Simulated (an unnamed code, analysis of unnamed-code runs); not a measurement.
**Moving an added electron between Mn sites in NaMnF4 (P2_1/c)**

Question: does an added electron stay on the Mn atom where it is started in NaMnF4 (P2_1/c), and if so, how high is the barrier for a hop to another Mn site nearby? Model: a cell of 48 host atoms.

Calculated with the unnamed code; plane-wave PAW DFT, PBEsol+U; relaxation of all atoms of a supercell at fixed charge in a uniform background; PAW set soft_1.

## 1. Set-up

The cell holds 48 atoms: 8 Na, 8 Mn and 32 F. Cell: a = 10.622 Å, b = 8.383 Å, c = 10.622 Å, α = 106.0°, β = 124.9°, γ = 105.4°. It derives from NaMnF4 (space group P2_1/c). Nearest the centre at fractional (0.250, 0.250, 0.000): F41 at 1.78 Å, F33 at 1.78 Å, F37 at 2.29 Å, F45 at 2.29 Å, F29 at 2.38 Å, F21 at 2.38 Å, Mn9 at 2.46 Å, Mn11 at 2.46 Å.

Hubbard terms: Mn d 4.5 eV. They were chosen, not fitted, to curb self-interaction in the shells named, the trial site's among them. The two sites are Mn11 and Mn9. The cell's shortest repeat is 8.4 Å. The host's moments were started antiferromagnetic in the unit cell, high spin; both sites carry the same spin direction.

## 2. The cell without the carrier

The neutral cell is relaxed first, from small random displacements, so that bond lengths and moments with the carrier can be set beside those of a relaxed cell without it.

neutral.relax/input.yaml

```yaml
crystal:
  lattice:
    - [-7.65226429, 4.91333815, 5.48807623]
    - [3.92236856, -4.91333873, 5.54576813]
    - [7.65226411, 4.91333852, -5.48807681]
  atoms:
    - { symbol: Na, position: [0.25, 0.25, 0.5] }
    - { symbol: Na, position: [0.25, 0.75, 0.0] }
    - { symbol: Na, position: [0.75, 0.25, 0.0] }
    - { symbol: Na, position: [0.75, 0.75, 0.5] }
    - { symbol: Na, position: [0.25, 0.0, 0.75] }
    - { symbol: Na, position: [0.25, 0.5, 0.25] }
    - { symbol: Na, position: [0.75, 0.0, 0.25] }
    - { symbol: Na, position: [0.75, 0.5, 0.75] }
    - { symbol: Mn, position: [0.0, 0.25, 0.75], spin: 4.0 }
    - { symbol: Mn, position: [0.0, 0.75, 0.25], spin: 4.0 }
    - { symbol: Mn, position: [0.5, 0.25, 0.25], spin: 4.0 }
    - { symbol: Mn, position: [0.5, 0.75, 0.75], spin: 4.0 }
    - { symbol: Mn, position: [0.0, 0.0, 0.0], spin: -4.0 }
    - { symbol: Mn, position: [0.0, 0.5, 0.5], spin: -4.0 }
    - { symbol: Mn, position: [0.5, 0.0, 0.5], spin: -4.0 }
    - { symbol: Mn, position: [0.5, 0.5, 0.0], spin: -4.0 }
    - { symbol: F, position: [0.135388, 0.20948, 0.228801] }
    - { symbol: F, position: [0.135388, 0.70948, 0.728801] }
    - { symbol: F, position: [0.635388, 0.20948, 0.728801] }
    - { symbol: F, position: [0.635388, 0.70948, 0.228801] }
    - { symbol: F, position: [0.019322, 0.04052, 0.675908] }
    - { symbol: F, position: [0.019322, 0.54052, 0.175908] }
    - { symbol: F, position: [0.519322, 0.04052, 0.175908] }
    - { symbol: F, position: [0.519322, 0.54052, 0.675908] }
    - { symbol: F, position: [0.364612, 0.29052, 0.771199] }
    - { symbol: F, position: [0.364612, 0.79052, 0.271199] }
    - { symbol: F, position: [0.864612, 0.29052, 0.271199] }
    - { symbol: F, position: [0.864612, 0.79052, 0.771199] }
    - { symbol: F, position: [0.480678, 0.45948, 0.324092] }
    - { symbol: F, position: [0.480678, 0.95948, 0.824092] }
    - { symbol: F, position: [0.980678, 0.45948, 0.824092] }
    - { symbol: F, position: [0.980678, 0.95948, 0.324092] }
    - { symbol: F, position: [0.447004, 0.26645, 0.054179] }
    - { symbol: F, position: [0.447004, 0.76645, 0.554179] }
    - { symbol: F, position: [0.947004, 0.26645, 0.554179] }
    - { symbol: F, position: [0.947004, 0.76645, 0.054179] }
    - { symbol: F, position: [0.287729, 0.483549, 0.930554] }
    - { symbol: F, position: [0.287729, 0.983549, 0.430554] }
    - { symbol: F, position: [0.787729, 0.483549, 0.430554] }
    - { symbol: F, position: [0.787729, 0.983549, 0.930554] }
    - { symbol: F, position: [0.052996, 0.23355, 0.945821] }
    - { symbol: F, position: [0.052996, 0.73355, 0.445821] }
    - { symbol: F, position: [0.552996, 0.23355, 0.445821] }
    - { symbol: F, position: [0.552996, 0.73355, 0.945821] }
    - { symbol: F, position: [0.212271, 0.016451, 0.069446] }
    - { symbol: F, position: [0.212271, 0.516451, 0.569446] }
    - { symbol: F, position: [0.712271, 0.016451, 0.569446] }
    - { symbol: F, position: [0.712271, 0.516451, 0.069446] }
basis:
  ecutwfc: 420
  xc_grid: 2
hamiltonian:
  xc: pbesol
  hubbard:
    sites: [{ species: Mn, l: d, u_eff: 4.5 }]
    projectors: ortho-atomic
  pseudopotentials: { kind: paw, paw: { folder: soft_1 }, xc_functional: pbe }
kpoints:
  mp_grid: { grid: [1, 1, 1] }
magnetization:
  spin_polarized: true
  initial_magnetization: 0
  spin_locking: { lock_magnetization: hard }
scf:
  occupations: { method: fermi_dirac, width: 0.01 }
  max_iter: 120
  lower_state_search: "off"
output:
  forces: true
relax:
  f_tol: 0.02
  max_steps: 70
  random_displacement: { amplitude: 0.04, seed: 2532 }
checkpoint:
  write: "../neutral.relax.run"
  compress: false
  write_wavefunctions: true
  write_every: 100000
```

The run is started by

```bash
$ dft run input.yaml --threads 4 --pin off --max-ram 9420MiB --backend cpu --events-out ev --progress --plain --runs-dir out
```

Numbers of over 12 decimals in the logs are rounded to 6 here.

The program printed:

```text
[... repeated set-up lines and file paths are left out, and long positions are rounded to six places ...]
Engine: dft, aarch64-unknown-linux-gnu
Pseudopotentials: kind: paw
Pseudopotential: Na, paw, valence charge 9, recommended cutoff 420 eV (normal), soft_1/Na.paw
Pseudopotential: Mn, paw, valence charge 15, recommended cutoff 420 eV (normal), soft_1/Mn.paw
Pseudopotential: F, paw, valence charge 7, recommended cutoff 420 eV (normal), soft_1/F.paw
Functional definition: PBEsol
  exchange = pbesol_x
  correlation = pbesol_c
Crystal: 48 atoms, lattice volume = 628.553 Å³
Basis set: ecut = 420 eV, 12265 PW (Γ), exchange–correlation on 144×120×144 points (8 copies of the dense FFT grid, shifted against one another)
Bands: 256, of which v1, the nominal top of the filled ones, is band 208 counted from 1 (207 counted from 0)
Symmetry: 1 space group operations
k-points: 1
Non-local potential: Na, projectors of the file, l = 0: 3, l = 1: 2, l = 2: 1
Non-local potential: Mn, projectors of the file, l = 0: 3, l = 1: 2, l = 2: 3, l = 3: 1
Non-local potential: F, projectors of the file, l = 0: 2, l = 1: 2, l = 2: 1
PAW form: soft (Blöchl's): semilocal exchange-correlation on the pseudo side does not see the compensation charge
PAW frozen core: Na, regenerated for the run's functional, and the local potential with it (the file was generated under x = pbe(κ = 0.804, μ = 0.219515), c = pbe(β = 0.066725))
PAW frozen core: Mn, regenerated for the run's functional, and the local potential with it (the file was generated under x = pbe(κ = 0.804, μ = 0.219515), c = pbe(β = 0.066725))
[...]
[... 3 atoms left out ...]
  atom  33  F     -0.00014196     0.00082235     0.00060099
  [... 3 atoms left out ...]
  atom  37  F     -0.00051037     0.00042592    -0.00090764
  [... 3 atoms left out ...]
  atom  41  F     -0.00037124     0.00049804     0.00023239
  [... 3 atoms left out ...]
  atom  45  F     -0.00027738     0.00092086     0.00047705
[...]
max |Σ_I F_I| component: 8.48e-5 eV/Å
--- Band table (eV) ---
  k-point 0 ↑: bands = ["-78.4143", "-78.4142", "-78.4141", "-78.4141", [... 248 left out ...] "14.1902", "14.3212", "14.4086", "14.5006"]
  k-point 0 ↓: bands = ["-78.4144", "-78.4143", "-78.4139", "-78.4136", [... 248 left out ...] "14.1900", "14.3214", "14.4087", "14.5006"]
Occupation matrices written to <dir>
--- Relaxed structure (5 steps of the walk, 5 accepted, 0 SCFs on fresh bases) ---
  F+E_penalty+E_count = -68390.95645388 eV   max|allowed force component| = 1.133e-3 eV/Å
  atoms:
    - { symbol: Na, position: [0.250046, 0.250679, 0.499974] }
    - { symbol: Na, position: [0.249994, 0.750726, -6.107381139600077e-5] }
[...]
- { symbol: Na, position: [0.250149, 0.000726, 0.750008] }
    - { symbol: Na, position: [0.250094, 0.500736, 0.249973] }
[...]
- { symbol: Mn, position: [7.861237079578864e-5, 0.250695, 0.749950] }
    [... 1 atom left out ...]
    - { symbol: Mn, position: [0.500074, 0.250747, 0.250002] }
[...]
- { symbol: F, position: [0.019794, 0.041053, 0.676849] }
[...]
- { symbol: F, position: [0.480505, 0.460445, 0.323344] }
[...]
- { symbol: F, position: [0.447500, 0.266912, 0.053989] }
    [... 3 atoms left out ...]
    - { symbol: F, position: [0.287949, 0.484621, 0.931376] }
    [... 3 atoms left out ...]
    - { symbol: F, position: [0.052405, 0.234542, 0.945895] }
    [... 3 atoms left out ...]
    - { symbol: F, position: [0.212207, 0.016945, 0.068657] }
    [... 3 atoms left out ...]
[key lines of the parts left out:]
SCF converged after 7 iterations
Magnetization: 0.0000 μB (208.0000 up, 208.0000 down)
Free energy (F): -68390.956454 eV
Fermi energy:    3.364415 (↑ 3.364345, ↓ 3.364485) eV
```

Run time: 42 s. Hardware: 4 threads of Arm Neoverse V1, shared host; peak memory 1.3 GiB.

The largest displacement from an ideal site is 0.010 Å.

## 3. The electron on the first site

The nearest neighbour or neighbours of the site start displaced and the site's starting moment is changed by the carrier's spin, since a carrier doesn't trap itself in the undistorted lattice.

A.relax/input.yaml

```yaml
crystal:
  lattice:
    - [-7.65226429, 4.91333815, 5.48807623]
    - [3.92236856, -4.91333873, 5.54576813]
    - [7.65226411, 4.91333852, -5.48807681]
  atoms:
    - { symbol: Na, position: [0.250046, 0.250679, 0.499974] }
    - { symbol: Na, position: [0.249994, 0.750726, -6.1e-05] }
    - { symbol: Na, position: [0.750148, 0.250681, -3.0e-05] }
    - { symbol: Na, position: [0.750185, 0.750745, 0.500046] }
    - { symbol: Na, position: [0.250149, 0.000726, 0.750008] }
    - { symbol: Na, position: [0.250094, 0.500736, 0.249973] }
    - { symbol: Na, position: [0.75, 0.000674, 0.249822] }
    - { symbol: Na, position: [0.750062, 0.50069, 0.749979] }
    - { symbol: Mn, position: [7.9e-05, 0.250695, 0.74995], spin: 4.0 }
    - { symbol: Mn, position: [6.8e-05, 0.750679, 0.249985], spin: 4.0 }
    - { symbol: Mn, position: [0.500074, 0.250747, 0.250002], spin: 5.0 }
    - { symbol: Mn, position: [0.500029, 0.750652, 0.749926], spin: 4.0 }
    - { symbol: Mn, position: [3.5e-05, 0.000711, -2.9e-05], spin: -4.0 }
    - { symbol: Mn, position: [5.1e-05, 0.500675, 0.499961], spin: -4.0 }
    - { symbol: Mn, position: [0.500082, 0.000711, 0.499939], spin: -4.0 }
    - { symbol: Mn, position: [0.500095, 0.500729, 2.5e-05], spin: -4.0 }
    - { symbol: F, position: [0.136392, 0.210412, 0.229238] }
    - { symbol: F, position: [0.136487, 0.710363, 0.729255] }
    - { symbol: F, position: [0.636546, 0.210375, 0.729261] }
    - { symbol: F, position: [0.636536, 0.710449, 0.229308] }
    - { symbol: F, position: [0.019794, 0.041053, 0.676849] }
    - { symbol: F, position: [0.019694, 0.541011, 0.176702] }
    - { symbol: F, position: [0.52095, 0.02738, 0.171649] }
    - { symbol: F, position: [0.519603, 0.540962, 0.676581] }
    - { symbol: F, position: [0.363665, 0.291053, 0.770724] }
    - { symbol: F, position: [0.363602, 0.791019, 0.270627] }
    - { symbol: F, position: [0.863594, 0.291018, 0.27064] }
    - { symbol: F, position: [0.863668, 0.790986, 0.770716] }
    - { symbol: F, position: [0.479183, 0.474102, 0.32835] }
    - { symbol: F, position: [0.480534, 0.960389, 0.823353] }
    - { symbol: F, position: [0.980389, 0.460351, 0.823075] }
    - { symbol: F, position: [0.980481, 0.960367, 0.323297] }
    - { symbol: F, position: [0.444229, 0.26836, 0.041612] }
    - { symbol: F, position: [0.447564, 0.76692, 0.553988] }
    - { symbol: F, position: [0.947684, 0.266803, 0.553965] }
    - { symbol: F, position: [0.947511, 0.766824, 0.053965] }
    - { symbol: F, position: [0.287949, 0.484621, 0.931376] }
    - { symbol: F, position: [0.287947, 0.984566, 0.431337] }
    - { symbol: F, position: [0.803554, 0.497072, 0.441084] }
    - { symbol: F, position: [0.787871, 0.984488, 0.931305] }
    - { symbol: F, position: [0.052405, 0.234542, 0.945895] }
    - { symbol: F, position: [0.052624, 0.734547, 0.446006] }
    - { symbol: F, position: [0.555877, 0.233116, 0.458371] }
    - { symbol: F, position: [0.552578, 0.734455, 0.945921] }
    - { symbol: F, position: [0.196569, 0.004399, 0.058927] }
    - { symbol: F, position: [0.212181, 0.516844, 0.568546] }
    - { symbol: F, position: [0.712204, 0.016821, 0.568522] }
    - { symbol: F, position: [0.712242, 0.516827, 0.068688] }
total_charge: -1
basis:
  ecutwfc: 420
  xc_grid: 2
hamiltonian:
  xc: pbesol
  hubbard:
    sites: [{ species: Mn, l: d, u_eff: 4.5 }]
    projectors: ortho-atomic
  pseudopotentials: { kind: paw, paw: { folder: soft_1 }, xc_functional: pbe }
kpoints:
  mp_grid: { grid: [1, 1, 1] }
magnetization:
  spin_polarized: true
  initial_magnetization: 1
  spin_locking: { lock_magnetization: hard }
scf:
  occupations: { method: fermi_dirac, width: 0.01 }
  max_iter: 120
  lower_state_search: "off"
output:
  forces: true
relax:
  f_tol: 0.015
  max_steps: 70
  escape_saddle: false
checkpoint:
  write: "../A.relax.run"
  compress: false
  write_wavefunctions: true
  write_every: 100000
```

The program printed:

```text
[...]
Crystal: 48 atoms, lattice volume = 628.553 Å³
Basis set: ecut = 420 eV, 12265 PW (Γ), exchange–correlation on 144×120×144 points (8 copies of the dense FFT grid, shifted against one another)
Bands: 257, of which v1, the nominal top of the filled ones, is band 209 counted from 1 (208 counted from 0)
Symmetry: 1 space group operations
[...]
k-points: 1
[...]
Starting moments: Σ|m| = 33 μB on 8 of 48 sites
[...]
SCF iter   1: F=—  HF=-68497.383523 eV  |F-HF|=—  |Δ(HF+E_count)|=         —  Δρ=2.88e-1 (↑2.67e-1 ↓2.88e-1)  dr2=1.63e3  dr2_m=7.50e1  M=1.000 μB ∫|m|=15.813 μB  β_m=0.30  ethr=3.10e-3  ⟨swp⟩=6.0  Hψ=1796  notcnv=0  defer=22
[...]
spin=Collinear: Resta preconditioning applied to the charge; magnetization (m = ρ↑ − ρ↓) channel mixes plain (no charge-response kernel on spin).
SCF iter   2: F=—  HF=-68415.618757 eV  |F-HF|=—  |Δ(HF+E_count)|=    8.18e1  Δρ=9.78e-2 (↑9.78e-2 ↓9.48e-2)  dr2=1.45e2  dr2_m=6.15e0  M=1.000 μB ∫|m|=33.064 μB  β_m=0.27  ethr=3.10e-3  ⟨swp⟩=11.5  Hψ=1860  notcnv=0  defer=70
[...]
SCF iter  22: F=-68386.294605 eV  HF=-68386.294606 eV  |F-HF|=4.22e-7  |Δ(HF+E_count)|=   2.43e-7  Δρ=6.66e-6 (↑6.66e-6 ↓2.81e-6)  dr2=6.03e-7  dr2_m=8.59e-8  M=1.000 μB ∫|m|=33.745 μB  ethr=1.35e-9  ⟨swp⟩=3.5  Hψ=1094  notcnv=0
SCF 1 converged in 22 iterations: F = -68386.294605 eV  dr2 = 6.03e-7
[...]
relax step   1: F+E_penalty+E_count = -68386.29460528 eV  Δ(F+E_penalty+E_count) = +0.000e0 eV  max|allowed force component| = 8.058e-1 eV/Å  Δτ_max = 0.0000 Å  (22 SCF iters, dr2 threshold 5.63e-6 eV, accepted)
[...]
relax step   2: F+E_penalty+E_count = -68386.43336255 eV  Δ(F+E_penalty+E_count) = -1.388e-1 eV  max|allowed force component| = 4.329e-1 eV/Å  Δτ_max = 0.0471 Å  (16 SCF iters, dr2 threshold 4.06e-5 eV, accepted)
relax step   3: F+E_penalty+E_count = -68386.54693849 eV  Δ(F+E_penalty+E_count) = -1.136e-1 eV  max|allowed force component| = 2.277e-1 eV/Å  Δτ_max = 0.0850 Å  (8 SCF iters, dr2 threshold 1.17e-5 eV, accepted)
relax step   4: F+E_penalty+E_count = -68386.57421988 eV  Δ(F+E_penalty+E_count) = -2.728e-2 eV  max|allowed force component| = 6.532e-2 eV/Å  Δτ_max = 0.0299 Å  (6 SCF iters, dr2 threshold 1.44e-5 eV, accepted)
relax step   5: F+E_penalty+E_count = -68386.57744396 eV  Δ(F+E_penalty+E_count) = -3.224e-3 eV  max|allowed force component| = 1.924e-2 eV/Å  Δτ_max = 0.0131 Å  (7 SCF iters, dr2 threshold 3.51e-7 eV, accepted)
relax step   6: F+E_penalty+E_count = -68386.57919422 eV  Δ(F+E_penalty+E_count) = -1.750e-3 eV  max|allowed force component| = 1.035e-2 eV/Å  Δτ_max = 0.0172 Å  (8 SCF iters, accepted)
relax step   7: F+E_penalty+E_count = -68386.57997582 eV  Δ(F+E_penalty+E_count) = -7.816e-4 eV  max|allowed force component| = 1.091e-2 eV/Å  Δτ_max = 0.0156 Å  (7 SCF iters, accepted)
relax step   8: F+E_penalty+E_count = -68386.58107034 eV  Δ(F+E_penalty+E_count) = -1.095e-3 eV  max|allowed force component| = 1.201e-2 eV/Å  Δτ_max = 0.0299 Å  (8 SCF iters, accepted)
SCF iter   1: F=—  HF=-68386.583280 eV  |F-HF|=—  |Δ(HF+E_count)|=         —  Δρ=1.18e-3 (↑1.15e-3 ↓1.18e-3)  dr2=9.01e-3  dr2_m=6.68e-4  M=1.000 μB ∫|m|=33.774 μB  β_m=0.30  ethr=2.37e-5  ⟨swp⟩=5.0  Hψ=1323  notcnv=0  defer=58
[...]
SCF iter   7: F=-68386.581618 eV  HF=-68386.581618 eV  |F-HF|=6.34e-9  |Δ(HF+E_count)|=   6.77e-7  Δρ=3.22e-6 (↑3.01e-6 ↓3.22e-6)  dr2=9.29e-8  dr2_m=1.02e-8  M=1.000 μB ∫|m|=33.775 μB  ethr=2.40e-11  ⟨swp⟩=3.0  Hψ=1703  notcnv=0
SCF 9 converged in 7 iterations: F = -68386.581618 eV  dr2 = 9.29e-8
relax step   9: F+E_penalty+E_count = -68386.58161804 eV  Δ(F+E_penalty+E_count) = -5.477e-4 eV  max|allowed force component| = 9.333e-3 eV/Å  Δτ_max = 0.0204 Å  (7 SCF iters, accepted)
NSCF: frozen V_eff on 1 k-points
[...]
SCF converged after 7 iterations
[...]
Magnetization: 1.0000 μB (209.0000 up, 208.0000 down)
Absolute magnetization: 33.8430 μB (∫|ρ↑−ρ↓|, with the PAW one-centre terms)
[...]
Per-site moments (μB) at R_I (Å): [(0.000279101, 0.914868), (0.000104632, 0.894201), (0.000279078, 0.914876), [... 45 left out ...]
Free energy (F): -68386.581618 eV
[...]
Internal energy: -68386.581618 eV  (E = F + TS)
E sigma→0 (E₀):  -68386.581618 eV
Fermi energy:    4.363266 (↑ 4.363266, ↓ 3.595625) eV
[...]
--- Forces (eV/Å), atoms counted from 1 ---
  atom   1  Na     0.00498112     0.00014228    -0.00310621
  atom   2  Na     0.00075538     0.00292371    -0.00017629
  [... 2 atoms left out ...]
  atom   5  Na    -0.00124753    -0.00108995     0.00385662
  atom   6  Na     0.00098271     0.00075715     0.00194477
  [... 2 atoms left out ...]
  atom   9  Mn    -0.00004075    -0.00000718     0.00002779
  [... 1 atom left out ...]
  atom  11  Mn    -0.00002577     0.00002639     0.00002931
  [... 9 atoms left out ...]
  atom  21  F      0.00260103     0.00036764    -0.00184518
  [... 7 atoms left out ...]
  atom  29  F     -0.00346384     0.00187979    -0.00355214
  [... 3 atoms left out ...]
  atom  33  F      0.00231519     0.00441404    -0.00933326
  [... 3 atoms left out ...]
  atom  37  F     -0.00049657     0.00334861    -0.00033294
  [... 3 atoms left out ...]
  atom  41  F      0.00038460    -0.00236322    -0.00036830
  [... 3 atoms left out ...]
  atom  45  F      0.00120465    -0.00325960    -0.00009776
  [... 3 atoms left out ...]
  max |Σ_I F_I| component: 4.80e-6 eV/Å
--- Band table (eV) ---
[...]
Occupation matrices written to <dir>
--- Relaxed structure (9 steps of the walk, 9 accepted, 0 SCFs on fresh bases) ---
  F+E_penalty+E_count = -68386.58161804 eV   max|allowed force component| = 9.333e-3 eV/Å
  atoms:
    - { symbol: Na, position: [0.254860, 0.249649, 0.494127] }
    - { symbol: Na, position: [0.257660, 0.753784, 0.005436] }
    [... 2 atoms left out ...]
    - { symbol: Na, position: [0.252472, 0.005064, 0.751714] }
    - { symbol: Na, position: [0.253015, 0.503738, 0.250985] }
    [... 2 atoms left out ...]
    - { symbol: Mn, position: [6.817706807121793e-5, 0.250703, 0.749971] }
    [... 1 atom left out ...]
    - { symbol: Mn, position: [0.500066, 0.250701, 0.249968] }
    [... 9 atoms left out ...]
    - { symbol: F, position: [0.018803, 0.039805, 0.676706] }
    [... 7 atoms left out ...]
    - { symbol: F, position: [0.480873, 0.483036, 0.328056] }
    [... 3 atoms left out ...]
    - { symbol: F, position: [0.457600, 0.272273, 0.037741] }
    [... 3 atoms left out ...]
    - { symbol: F, position: [0.285451, 0.482825, 0.928884] }
    [... 3 atoms left out ...]
    - { symbol: F, position: [0.049450, 0.234291, 0.944521] }
    [... 3 atoms left out ...]
    - { symbol: F, position: [0.202942, 0.009622, 0.057062] }
    [... 3 atoms left out ...]
```

Run time: 86 s. Hardware: 4 threads; peak memory 1.3 GiB; 5.6 min of CPU time.

Step by step:

```
step  energy less that of the first step (eV)  largest force component (eV/Å)
   1                                   0.0000                          0.8058
   2                                  -0.1388                          0.4329
   3                                  -0.2523                          0.2277
   4                                  -0.2796                          0.0653
   5                                  -0.2828                          0.0192
   6                                  -0.2846                          0.0104
   7                                  -0.2854                          0.0109
   8                                  -0.2865                          0.0120
   9                                  -0.2870                          0.0093
```

The atoms that moved most (Å):

```
atom      dx      dy      dz  length
 F33  -0.117   0.027   0.116   0.167
 F43   0.116  -0.027  -0.116   0.166
 F48  -0.094  -0.075   0.095   0.153
 F38   0.094   0.075  -0.094   0.152
 F25  -0.028  -0.110   0.051   0.124
 F19   0.028   0.110  -0.051   0.124
 Na3   0.086  -0.001  -0.053   0.101
 Na1  -0.086   0.000   0.053   0.101
```

The moves above count from the input, in which the site's nearest neighbours were already displaced; the distances below compare with the cell without the carrier.

Distances from Mn11 without and with the electron:

```
atom  without (Å)  with (Å)
 F29         1.83      2.01
 F23         1.83      2.01
 F33         1.88      2.10
 F43         1.88      2.10
 F39         2.21      2.27
 F45         2.21      2.27
```

The largest changes of the moments are 0.85 μB on Mn11, 0.03 μB on F29 and 0.03 μB on F23. The largest part sits on the chosen site.

[end of part 1 of 2]

[Logs are printed without paths, hosts, clocks, repeated set-up lines and the standing remarks that a program may print on its own settings, such as how far it seeks lower states.]

[Hosts, paths, dates, database ids (printed as entryN), source tags and the programs' standing remarks are cut or masked in the printed files.]
